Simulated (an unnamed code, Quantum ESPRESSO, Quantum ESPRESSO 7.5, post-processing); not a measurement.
## Band line-up of the GaSb/InAs(110) superlattice, 5 + 5 layers, a = 6.081 Å

Wanted: the band alignment of the GaSb/InAs(110) superlattice, 5 + 5 layers, a = 6.081 Å.

Program: Quantum ESPRESSO 7.5. Level of theory: plane-wave DFT, LDA, GBRV ultrasoft pseudopotentials (cross-check by the unnamed code with PAW datasets). Results are calculated unless marked as measured.

**1. The structure**

The cell holds 20 atoms: 5 Ga, 5 Sb, 5 In and 5 As. Its edges and angles: a = 6.081 Å, b = 4.300 Å, c = 21.500 Å, α = 90.0°, β = 90.0°, γ = 90.0°. Regions: GaSb, 10 atoms (5 Ga and 5 Sb); InAs, 10 atoms (5 In and 5 As). The structure's axis is c.

**2. The superlattice in the unnamed code, atoms held**

The atoms stay on the ideal cubic sites, so that each half of the superlattice is the very crystal whose bulk edges are computed below.

File input.yaml:

```yaml
crystal:
  lattice:
    - [6.081, 0.0, 0.0]
    - [0.0, 4.2999163364, 0.0]
    - [0.0, 0.0, 21.499581682]
  atoms:
    - { symbol: Ga, position: [0.0, 0.0, 0.0] }
    - { symbol: Sb, position: [0.25, 0.5, 0.0] }
    - { symbol: Ga, position: [0.5, 0.5, 0.1] }
    - { symbol: Sb, position: [0.75, 0.0, 0.1] }
    - { symbol: Ga, position: [0.0, 0.0, 0.2] }
    - { symbol: Sb, position: [0.25, 0.5, 0.2] }
    - { symbol: Ga, position: [0.5, 0.5, 0.3] }
    - { symbol: Sb, position: [0.75, 0.0, 0.3] }
    - { symbol: Ga, position: [0.0, 0.0, 0.4] }
    - { symbol: Sb, position: [0.25, 0.5, 0.4] }
    - { symbol: In, position: [0.5, 0.5, 0.5] }
    - { symbol: As, position: [0.75, 0.0, 0.5] }
    - { symbol: In, position: [0.0, 0.0, 0.6] }
    - { symbol: As, position: [0.25, 0.5, 0.6] }
    - { symbol: In, position: [0.5, 0.5, 0.7] }
    - { symbol: As, position: [0.75, 0.0, 0.7] }
    - { symbol: In, position: [0.0, 0.0, 0.8] }
    - { symbol: As, position: [0.25, 0.5, 0.8] }
    - { symbol: In, position: [0.5, 0.5, 0.9] }
    - { symbol: As, position: [0.75, 0.0, 0.9] }
kpoints:
  mp_grid: { grid: [6, 8, 1] }
hamiltonian:
  xc: lda
scf:
  occupations: { method: fermi_dirac, width: 0.02 }
  convergence: { dr2_threshold: 1.0e-08 }
output:
  eigenvalues: true
  write_potential: true
  write_density: true
  volumetric_format: npy
checkpoint:
  write: relax.run
  compress: false
  write_wavefunctions: false
```

Launch:

```
dft run input.yaml --threads 4 --pin off --max-ram 16384MiB --backend cpu --events-out ev --progress --plain --runs-dir out
```

The runs that follow: self-consistent run of bulk GaSb; band structure of bulk GaSb; electrostatic potential of bulk GaSb; macroscopic average of bulk GaSb; ground state of bulk InAs; band structure of bulk InAs; potential by pp.x of bulk InAs; planar and running averages of bulk InAs; ground state of the superlattice; electrostatic potential of the superlattice; macroscopic average of the superlattice; projected density of states; the line-up; cross-check with the unnamed code of bulk GaSb; cross-check with the unnamed code of bulk InAs; offsets by the unnamed code's align-bands; SCF with pw.x of bulk InAs, with nosym = True. Settings of the main run: cutoff 40 Ry, smearing, fd smearing, smearing width 0.002 Ry, SCF threshold 1.00e-7 Ry, gbrv-lda-1.5 potentials, 6×8×1 k-mesh, mpi ranks 4, pools 2, omp threads 1.

**Question.** What will these runs give for the valence top of InAs less that of GaSb and conduction bottom of InAs less that of GaSb?

The valence top of InAs lies 0.18 eV below that of GaSb, and its conduction bottom 0.18 eV below (LDA, GBRV ultrasoft). At this level the alignment is of the broken-gap type. The atoms are held on ideal sites, so the interface is not relaxed. The thickness of the layers was not varied.

```
valence top of InAs less that of GaSb       : -0.18 eV
conduction bottom of InAs less that of GaSb : -0.18 eV
```

A bulk side has almost no gap at this level, so its conduction offset means little. Both crystals are held cubic at a = 6.081 Å, a typed value between or near their lattice constants, which no run here tested; a real film grown on one of them would be clamped in the plane and relax along the normal. Semilocal gaps are too small and can put the valleys in the wrong order, which spoils the conduction offset more than the valence offset. Spin-orbit coupling is left out; depending on the atoms that carry the levels of interest, it can split and shift them by tens to hundreds of meV.

Wall times in the study that this comes from, which may hold more runs than are used here (LDA), on shared hosts:

| program | run | formula | atoms | k-mesh | cutoff | hardware | runs | wall time |
| --- | --- | --- | --- | --- | --- | --- | --- | --- |
| unnamed code | SCF | InGaSbAs; GaSb; InAs | 4 to 20 | 6×8×1 to 6×8×8 | 420 eV | 4 threads of Arm Neoverse V1 | 3 | 5.2 to 84 s each |
| unnamed code | align-bands (post-processing) (ended with an error) | InGaSbAs | 20 | – | – | 4 threads of Arm Neoverse V1 | 1 | 0.04 s |

Each time is that of one step. Some steps read the files of earlier runs, which need not all be listed here.

[Logs are printed without paths, hosts, clocks, repeated set-up lines and the standing remarks that a program may print on its own settings, such as how far it seeks lower states.]

[Hosts, paths, dates, database ids (printed as entryN), source tags and the programs' standing remarks are cut or masked in the printed files.]

[Maps of the electrostatic potential energy from the unnamed code leave out the sawtooth potential of an applied field or a dipole correction, so their vacuum need not be flat; planar profiles and work functions include it.]
